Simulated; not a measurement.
## Ionisation potential and electron affinity of BeS (honeycomb bilayer)

Wanted: ionisation potential and electron affinity of BeS (honeycomb bilayer) from density functionals and G0W0.

Method: density functionals and G0W0, plane waves, PAW, Coulomb interaction cut off across the vacuum.

### 1. Set-up

The cell holds 4 atoms: 2 Be and 2 S. Its edges and angles: a = 3.425 Å, b = 3.425 Å, c = 30.200 Å, α = 90.0°, β = 90.0°, γ = 120.0°. Regions: layer 1 (BeS-hc), 2 atoms (1 Be and 1 S); layer 2 (BeS-hc), 2 atoms (1 Be and 1 S). Vacuum lies along c.

Structure file:

```cif
data_structure
_symmetry_space_group_name_H-M 'P 1'
_symmetry_Int_Tables_number 1
_cell_length_a 3.4246
_cell_length_b 3.4246
_cell_length_c 30.2000
_cell_angle_alpha 90.000
_cell_angle_beta 90.000
_cell_angle_gamma 120.000
_cell_volume 306.74
loop_
_atom_site_label
_atom_site_type_symbol
_atom_site_fract_x
_atom_site_fract_y
_atom_site_fract_z
_atom_site_occupancy
Be1 Be 0.33333 0.66667 0.44255 1
S2 S 0.66667 0.33333 0.44208 1
Be3 Be 0.33333 0.66667 0.55745 1
S4 S 0.00000 0.00000 0.55792 1
```

The structure was relaxed with PBEsol-D3(BJ). The runs that relaxed it are not among those shown. The default PAW set here is soft_2. Its files were made with PBE. The Coulomb interaction is cut off across the vacuum.

### 2. PBEsol, 6×6×1 mesh

Levels along a band path, at the cheap level, show where the edges lie and whether the meshes to come will hold them.

This step: DFT, PBEsol, plane waves, PAW.

File input.yaml:

```yaml
crystal:
  lattice:
    - [3.4246351979, 0.0, 0.0]
    - [-1.712317599, 2.9658210801, 0.0]
    - [0.0, 0.0, 30.2]
  atoms:
    - { symbol: Be, position: [0.3333333333, 0.6666666667, 0.4425510562] }
    - { symbol: S, position: [0.6666666667, 0.3333333333, 0.4420772014] }
    - { symbol: Be, position: [0.3333333333, 0.6666666667, 0.5574489438] }
    - { symbol: S, position: [0.0, 0.0, 0.5579227986] }
  periodic: [true, true, false]
kpoints:
  mp_grid: { grid: [6, 6, 1] }
  band_path:
    path:
      - [0, 0, 0]
      - [0.5, 0, 0]
      - [0.3333333333333, 0.3333333333333, 0]
      - [0, 0, 0]
    npoints: 10
hamiltonian:
  xc: pbesol
scf:
  occupations: { method: fermi_dirac, width: 0.02 }
  n_extra_bands: 5
output:
  eigenvalues: true
  write_density: true
  write_potential: true
  elf: true
  volumetric_format: npy
```

The run is started by

```
$ dft run input.yaml --threads 4 --pin off --max-ram 17510MiB --backend cpu --events-out ev --progress --plain --runs-dir out
```

Numbers of over 12 decimals in the logs are rounded to 6 here.

What it wrote:

```text
scf.n_extra_bands = 5 over 8 filled bands (N_el = 16.0): the run solves 13 bands
Engine: dft, aarch64-unknown-linux-gnu
Pseudopotentials: kind: paw
Pseudopotential: Be, paw, valence charge 2, recommended cutoff 420 eV (normal), Be.paw
Pseudopotential: S, paw, valence charge 6, recommended cutoff 420 eV (normal), S.paw
Functional definition: PBEsol
  exchange = pbesol_x
  correlation = pbesol_c
Crystal: 4 atoms, lattice volume = 306.737 Å³
Basis set: ecut = 420 eV, 6005 PW (Γ)
Bands: 13, of which v1, the nominal top of the filled ones, is band 8 counted from 1 (7 counted from 0)
Symmetry: 12 space group operations
Space group: P-3m1 (ITA 164), of the structure as read, at distance tolerance 6.7e-5 Å
k-points: 7 of 36
Non-local potential: Be, projectors of the file, l = 0: 2, l = 1: 2, l = 2: 1
Non-local potential: S, projectors of the file, l = 0: 2, l = 1: 2, l = 2: 2
PAW form: soft (Blöchl's): semilocal exchange-correlation on the pseudo side does not see the compensation charge
PAW frozen core: Be, regenerated for the run's functional, and the local potential with it (the file was generated under x = pbe(κ = 0.804, μ = 0.219515), c = pbe(β = 0.066725))
PAW frozen core: S, regenerated for the run's functional, and the local potential with it (the file was generated under x = pbe(κ = 0.804, μ = 0.219515), c = pbe(β = 0.066725))
PAW one-centre angular grid: Be, 110 points (default); XC on 64 Gauss nodes
PAW one-centre angular grid: S, 110 points (default); XC on 64 Gauss nodes
Initial density: superposition of atomic densities (neutral atoms: chi_scale 0, normalization atom), corrected by the library's trained network
Initial wavefunctions: pseudopotential atomic-orbital guess
Functional: x = pbesol(κ = 0.804, μ = 0.123457), c = pbesol(β = 0.046)
SCF iter   1: F=—  HF=-1953.759283 eV  |F-HF|=—  |Δ(HF+E_count)|=         —  Δρ=2.02e-3  dr2=3.48e-2  ethr=1.77e-3  ⟨swp⟩=15.3  Hψ=1047  notcnv=0
preconditioner: auto → none  [insulator: Δε(μ)=3.618 eV  Ē_g=10.676 eV  σ=0.020 eV  W_gap=1.00  n_scr=16 (ndim 8)  ℏωp=8.5 eV  f_vac=0.737  D(μ)=0.00/eV (n_scr^D=0)  ε∞_Penn≈1.6]
SCF iter   2: F=—  HF=-1953.750760 eV  |F-HF|=—  |Δ(HF+E_count)|=   8.52e-3  Δρ=8.17e-4  dr2=5.89e-3  ethr=2.18e-4  ⟨swp⟩=3.7  Hψ=267  notcnv=0  defer=7
SCF iter   3: F=—  HF=-1953.750080 eV  |F-HF|=—  |Δ(HF+E_count)|=   6.80e-4  Δρ=4.19e-4  dr2=1.96e-3  ethr=3.68e-5  ⟨swp⟩=3.0  Hψ=196  notcnv=0  defer=7
SCF iter   4: F=—  HF=-1953.749785 eV  |F-HF|=—  |Δ(HF+E_count)|=   2.95e-4  Δρ=1.71e-4  dr2=1.22e-4  ethr=1.23e-5  ⟨swp⟩=2.9  Hψ=166  notcnv=0  defer=7
SCF iter   5: F=—  HF=-1953.749888 eV  |F-HF|=—  |Δ(HF+E_count)|=   1.03e-4  Δρ=3.44e-5  dr2=3.32e-6  ethr=7.60e-7  ⟨swp⟩=3.0  Hψ=164  notcnv=0  defer=7
SCF iter   6: F=—  HF=-1953.749904 eV  |F-HF|=—  |Δ(HF+E_count)|=   1.53e-5  Δρ=6.27e-6  dr2=1.01e-7  ethr=2.08e-8  ⟨swp⟩=2.7  Hψ=179  notcnv=0  defer=7
SCF iter   7: F=-1953.749904 eV  HF=-1953.749904 eV  |F-HF|=1.20e-9  |Δ(HF+E_count)|=   2.40e-7  Δρ=7.04e-7  dr2=2.49e-9  ethr=6.25e-10  ⟨swp⟩=13.4  Hψ=578  notcnv=0
SCF 1 converged in 7 iterations: F = -1953.749904 eV  dr2 = 2.49e-9
[...]
NSCF: frozen V_eff on 31 k-points
WARN: The output density's exchange-correlation potential varies sharply where the density is thin. Do not read a vacuum level from v_tot or v_xc, or from such a field of the output density. On a cell that repeats whose density bears no net charge and no dipole along the vacuum's axis use v_es (v_loc + v_h of the components); under efield.dipole_correction with no amplitude use v_es + v_field, which holds any externa [...]
SCF converged after 7 iterations
Free energy (F): -1953.749904 eV
Harris-Foulkes:  -1953.749904 eV  (|F-HF|=1.20e-9)
Internal energy: -1953.749904 eV  (E = F + TS)
E sigma→0 (E₀):  -1953.749904 eV
Fermi energy:    -4.688340 eV
--- Per-component energies (eV) ---
  E_band       = -175.420511
  E_kinetic    = 254.587730
  E_local      = -12760.814572  (includes V_loc(G=0)·N_el)
  E_nonlocal   = 66.555484
  E_hartree    = 6246.184054
  E_xc         = -230.618635
  E_vxc        = -215.150766  (∫ρ·V_xc dr)
  E_paw        = -1283.182732  (= ΣΔE_a)
  E_vpaw       = -12.963992  (= ΣTr[D̂ρ^β])
  E_aug_tail   = 0.000002  (compensation charges beyond the density's cutoff)
  E_ewald      = 5753.395805
  E_core_change = 0.142961  (= ΣΔE_core)
  E_smearing   = -0.000000  (= −TS)
  E_closure    = 0.000000  (closes the sum)
  Σ components = -1953.749904   (vs F -1953.749904, Δ=0.00e0)
--- Band table (eV; the first three rows and the last of 7) ---
  k-point 0: bands = [... 4 lower, -7.0268, -7.0268, -7.0254, -7.0254, -1.5295 (-1.5295°), -0.6110 (-0.6131°), 0.0382, 0.0382, ... 1 higher]
  k-point 1: bands = [... 4 lower, -8.2237, -7.6402, -7.5336, -7.4437, -1.0291 (-1.0291°), -0.5436 (-0.5436°), -0.1572 (-0.1586°), -0.0097, ... 1 higher]
  k-point 2: bands = [... 4 lower, -8.2588, -8.1337, -7.9603, -6.9678, -1.6117, -1.1072, -0.7558, -0.2946, ... 1 higher]
  k-point 6: bands = [... 4 lower, -10.4028, -10.0892, -6.5369, -6.5369, -2.8555, -1.0664, 1.4772, 1.4772, ... 1 higher]
  ° read free of the cell's end (the report's vacuum.weakly_bound_levels)
```

Elapsed: 1.7 s, on 4 threads of Arm Neoverse V1, shared host; peak memory 0.48 GiB.

Numbers from this step:

| Quantity | Value |
| --- | --- |
| filled bands | 8 |
| gap | 3.624 eV |
| valence top at | k = (0.300, 0.300, 0.000) |
| conduction bottom at | K |
| least direct gap | 3.668 eV |
| cell height | 30.20 Å |
| thickness between outer atoms | 3.499 Å |
| ionisation potential (top face) | 6.480 eV |
| electron affinity (top face) | 2.856 eV |

The gap is indirect, with the least direct gap 0.04 eV higher.

Table of planar mean of the electrostatic potential energy by height above the sheet's middle:

```
height above the sheet's middle (Å)  planar mean of the electrostatic potential energy (eV)
                               -5.5                                                 -7.2e-4
                               -5.0                                                -0.00315
                               -4.5                                                 -0.0145
                               -4.0                                                 -0.0672
                               -3.5                                                  -0.302
                               -3.0                                                   -1.40
                               -2.5                                                   -6.20
                               -2.0                                                   -16.3
                               -1.5                                                   -16.6
                               -1.0                                                   -6.40
                               -0.5                                                   -1.49
                                0.0                                                  -0.565
                                0.5                                                   -1.49
                                1.0                                                   -6.40
                                1.5                                                   -16.6
                                2.0                                                   -16.3
                                2.5                                                   -6.20
                                3.0                                                   -1.40
                                3.5                                                  -0.302
                                4.0                                                 -0.0672
                                4.5                                                 -0.0145
                                5.0                                                -0.00315
                                5.5                                                 -7.2e-4
```

### 3. HSE06, 6×6×1 mesh

HSE06 mixes in a quarter of exact exchange at short range. Exchange couples all pairs of k points, which makes a full band path dear, so levels are read on the mesh and at chosen points.

This step: DFT, HSE06, plane waves, PAW.

input.yaml: that of step 2 with these lines changed.

```diff
@@ -15,11 +15,12 @@
     path:
-      - [0, 0, 0]
-      - [0.5, 0, 0]
-      - [0.3333333333333, 0.3333333333333, 0]
-      - [0, 0, 0]
-    npoints: 10
+      - [0.0, 0.0, 0.0]
+      - [0.5, 0.0, 0.0]
+      - [0.3333333333, 0.3333333333, 0.0]
+      - [0.3, 0.3, 0.0]
+      - [0.35, 0.3, 0.0]
+    npoints: 1
 hamiltonian:
-  xc: pbesol
+  xc: hse06
 scf:
-  occupations: { method: fermi_dirac, width: 0.02 }
+  occupations: { method: fixed }
   n_extra_bands: 5
@@ -27,5 +28 @@
   eigenvalues: true
-  write_density: true
-  write_potential: true
-  elf: true
-  volumetric_format: npy
```

What it wrote:

```text
[...]
davidson cushion auto → on  (no smearing: the cushion is to keep the highest requested band from converging to the state above it; pin scf.eigensolver.cushion to override)
Crystal: 4 atoms, lattice volume = 306.737 Å³
Basis set: ecut = 420 eV, 6005 PW (Γ)
Bands: 13, of which v1, the nominal top of the filled ones, is band 8 counted from 1 (7 counted from 0)
[... 1 set-up line left out ...]
[...]
k-points: 7 of 36
[...]
SCF iter   1: F=—  HF=-1993.046825 eV  |F-HF|=—  |Δ(HF+E_count)|=         —  Δρ=1.23e-3  dr2=2.35e-2  ethr=1.77e-3  ⟨swp⟩=15.1  Hψ=687  notcnv=0
[...]
SCF iter   3: F=-1993.040198 eV  HF=-1993.040372 eV  |F-HF|=1.74e-4  |Δ(HF+E_count)|=   1.42e-3  Δρ=2.58e-4  dr2=8.65e-4  ethr=4.46e-5  ⟨swp⟩=4.1  Hψ=289  notcnv=0  defer=2
SCF 1 stopped early in 3 iterations: F = -1993.040198 eV  dr2 = 8.65e-4
[...]
NSCF: frozen V_eff on 5 k-points
hybrid SCF converged: 2 outer / 8 inner (+3 warm-up), last move |dexx| = 4.47e-8 eV, tail = 4.23e-8 eV
Stability not checked: this state was not tested for a lower state beside it, because the functional holds exact exchange (a hybrid, or Hartree-Fock), whose exchange loop this test does not read (fock_operator; see scf.lower_state_search)
Free energy (F): -1994.609332 eV
Frozen-core exchange: fock
[...]
Internal energy: -1994.609332 eV  (E = F + TS)
E sigma→0 (E₀):  -1994.609332 eV
Fermi energy:    -7.199060 eV
[...]
--- Band table (eV; the first three rows and the last of 7) ---
  k-point 0: bands = [... 4 lower, -7.7277, -7.7277, -7.7250, -7.7250, -1.1610, -0.4642, 0.2332, 0.5631, ... 1 higher]
  k-point 1: bands = [... 4 lower, -9.0056, -8.3784, -8.2635, -8.1687, -0.6169, -0.0944, 0.2151, 0.4329, ... 1 higher]
  k-point 2: bands = [... 4 lower, -9.0498, -8.9161, -8.6831, -7.6515, -1.0423, -0.5034, -0.1196, 0.2835, ... 1 higher]
  k-point 6: bands = [... 4 lower, -11.4060, -11.1070, -7.1991, -7.1991, -2.3150, -0.4321, 2.0516, 2.0516, ... 1 higher]
  the weakly bound empty levels are not read free of the cell's end (exact_exchange)
```

Elapsed: 50 s, on 4 threads; peak memory 1.4 GiB; 3.2 min of CPU time.

Numbers from this step:

```yaml
gap: 4.824 eV
valence_top_at: k = (0.300, 0.300, 0.000)
conduction_bottom_at: K
least_direct_gap: 4.866 eV
cell_height: 30.20 Å
thickness_between_outer_atoms: 3.499 Å
ionisation_potential_top_face: 7.139 eV
electron_affinity_top_face: 2.315 eV
exact_exchange_fraction: 0.25
```

The gap stands +1.20 eV against PBEsol.

### 4. G0W0@PBEsol, 190 bands, 6×6×1 mesh

Now the one-shot GW correction: screening in the RPA, then the self-energy of the levels asked for.

This step: G0W0 on PBEsol, plane waves, PAW.

input.yaml: that of step 3 with these lines changed.

```diff
@@ -13,16 +13,11 @@
   mp_grid: { grid: [6, 6, 1] }
-  band_path:
-    path:
-      - [0.0, 0.0, 0.0]
-      - [0.5, 0.0, 0.0]
-      - [0.3333333333, 0.3333333333, 0.0]
-      - [0.3, 0.3, 0.0]
-      - [0.35, 0.3, 0.0]
-    npoints: 1
 hamiltonian:
-  xc: hse06
+  xc: pbesol
 scf:
   occupations: { method: fixed }
-  n_extra_bands: 5
-output:
-  eigenvalues: true
+gw:
+  n_empty_bands: 182
+  ecut_chi: 41
+  qp_bands: [v2, c2]
+  qp_kpoints: band_edges
+  screening: { model: contour_deformation }
```

What it wrote:

```text
[...]
Crystal: 4 atoms, lattice volume = 306.737 Å³
Basis set: ecut = 420 eV, 6005 PW (Γ)
Bands: 12, of which v1, the nominal top of the filled ones, is band 8 counted from 1 (7 counted from 0)
[... 1 set-up line left out ...]
[...]
k-points: 7 of 36
[...]
1    10     -0.5434    -5.5790    -3.3215   -10.2844  0.8147     0.8708     0.8405  root
[...]
6     7     -6.5367   -17.3563     2.1970   -14.1963  0.7782    -7.5153    -7.4997  root
     6     8     -6.5367   -17.3563     2.1970   -14.1963  0.7782    -7.5153    -7.4997  root
     6     9     -2.8554    -4.2114    -3.2997    -8.5723  0.8078    -1.7784    -1.7943  root
     6    10     -1.0663    -4.0789    -3.7173    -9.0149  0.7934     0.1827     0.1525  root
[key lines of the parts left out:]
SCF converged after 7 iterations
Free energy (F): -1953.749904 eV
Fermi energy:    -6.536731 eV
```

Elapsed: 22 s, on 4 threads; peak memory 0.99 GiB.

Numbers from this step:

| Property | Result |
| --- | --- |
| bands summed | 190 |
| plane waves in the screening matrix | 181 |
| G0W0 gap on the mesh | 5.705 eV |
| k of the valence top | 0.3333, 0.3333, 0 |
| k of the conduction bottom | 0.3333, 0.3333, 0 |
| starting gap on the mesh | 3.681 eV |
| least direct G0W0 gap on the computed points | 5.705 eV |

The gap on the mesh goes from 3.68 eV to 5.71 eV, a correction of +2.02 eV. Between the two edge states, bare exchange in place of the xc potential would open the gap by 7.52 eV, and correlation takes back 5.50 eV. The start differs from the 3.62 eV found before because this mesh misses an edge.

### 5. G0W0@PBEsol, 460 bands, 6×6×1 mesh

Another rung: the empty bands reach about as high as the screening cutoff, so the two stay in balance.

input.yaml: that of step 4 with these lines changed.

```diff
@@ -17,5 +17,6 @@
   occupations: { method: fixed }
+  convergence: { dr2_threshold: 1.0e-10 }
 gw:
-  n_empty_bands: 182
-  ecut_chi: 41
+  n_empty_bands: 452
+  ecut_chi: 75.0
   qp_bands: [v2, c2]
```

What it wrote:

```text
[...]
Crystal: 4 atoms, lattice volume = 306.737 Å³
Basis set: ecut = 420 eV, 6005 PW (Γ)
Bands: 12, of which v1, the nominal top of the filled ones, is band 8 counted from 1 (7 counted from 0)
[... 1 set-up line left out ...]
[...]
k-points: 7 of 36
[...]
1    10     -0.5435    -5.5789    -3.5184   -10.2843  0.8105     0.6651     0.6434  root
[...]
6     7     -6.5368   -17.3564     1.9572   -14.1964  0.7694    -7.7655    -7.7397  root
     6     8     -6.5368   -17.3564     1.9572   -14.1964  0.7694    -7.7655    -7.7397  root
     6     9     -2.8555    -4.2114    -3.4389    -8.5723  0.8057    -1.9217    -1.9335  root
     6    10     -1.0663    -4.0789    -3.8917    -9.0150  0.7903    -0.0004    -0.0220  root
[key lines of the parts left out:]
SCF converged after 9 iterations
Free energy (F): -1953.749904 eV
Fermi energy:    -6.536840 eV
```

It took 94 s on 4 threads; peak memory 2.5 GiB.

Numbers from this step:

| Property | Result |
| --- | --- |
| bands summed | 460 |
| plane waves in the screening matrix | 481 |
| G0W0 gap on the mesh | 5.806 eV |
| k of the valence top | 0.3333, 0.3333, 0 |
| k of the conduction bottom | 0.3333, 0.3333, 0 |
| starting gap on the mesh | 3.681 eV |
| least direct G0W0 gap on the computed points | 5.806 eV |

Against the run with 6×6×1 mesh, 182 empty bands, screening to 41 eV, the gap moves by +0.10 eV.

### 6. Edges on one scale

Energies in eV below the vacuum level of the top face. Times are wall times on 4 threads of Arm Neoverse V1, shared host, good to a factor of about two.

```
                 level   mesh  ionisation potential  electron affinity  difference   time
                PBEsol  6×6×1                  6.48               2.86        3.62  1.7 s
                 HSE06  6×6×1                  7.14               2.31        4.82   50 s
G0W0@PBEsol, 190 bands  6×6×1                  7.50               1.79        5.71   22 s
G0W0@PBEsol, 460 bands  6×6×1                  7.74               1.93        5.81   94 s
```

### 7. Results

```json
{"PBEsol": "IP 6.48 eV, EA 2.86 eV", "HSE06": "IP 7.14 eV, EA 2.31 eV", "G0W0@PBEsol, 460 bands (short of the band limit)": "IP 7.74 eV, EA 1.93 eV", "estimated G0W0 limit": "IP 7.91 eV, EA 2.03 eV", "known limits": "not at the basis limit; coarse mesh for a sheet"}
```

**Reading.** From 190 to 460 bands the ionisation potential grows by +0.24 eV while the gap changes by +0.10 eV. A line in one over the bands estimates limits of 7.91 eV and 2.03 eV. The 6×6×1 mesh misses a band edge: over a band path and the mesh of a run apart the PBEsol gap is 3.62 eV, so the G0W0 gap over the zone may lie about 0.06 eV below its value on the mesh. Absolute G0W0 levels, the valence edge above all, usually converge more slowly with bands than the gap, and all values hold for this one mesh. The mesh in the plane is coarse for a sheet; gap and any exciton binding can still move on denser ones.

[Paths, hosts, dates, memory and timing lines, banners, echoed tables and standing remarks are left out of the program output.]

[Logs are printed without paths, hosts, clocks, repeated set-up lines and the standing remarks that a program may print on its own settings, such as how far it seeks lower states.]

[Runs of the session that timed out or met a known fault of the program may be left out.]

[Cells called generated may have been cut or substituted from an entry of the Crystallography Open Database or the Materials Project.]

[Hosts, paths, dates, database ids (printed as entryN), source tags and the programs' standing remarks are cut or masked in the printed files.]
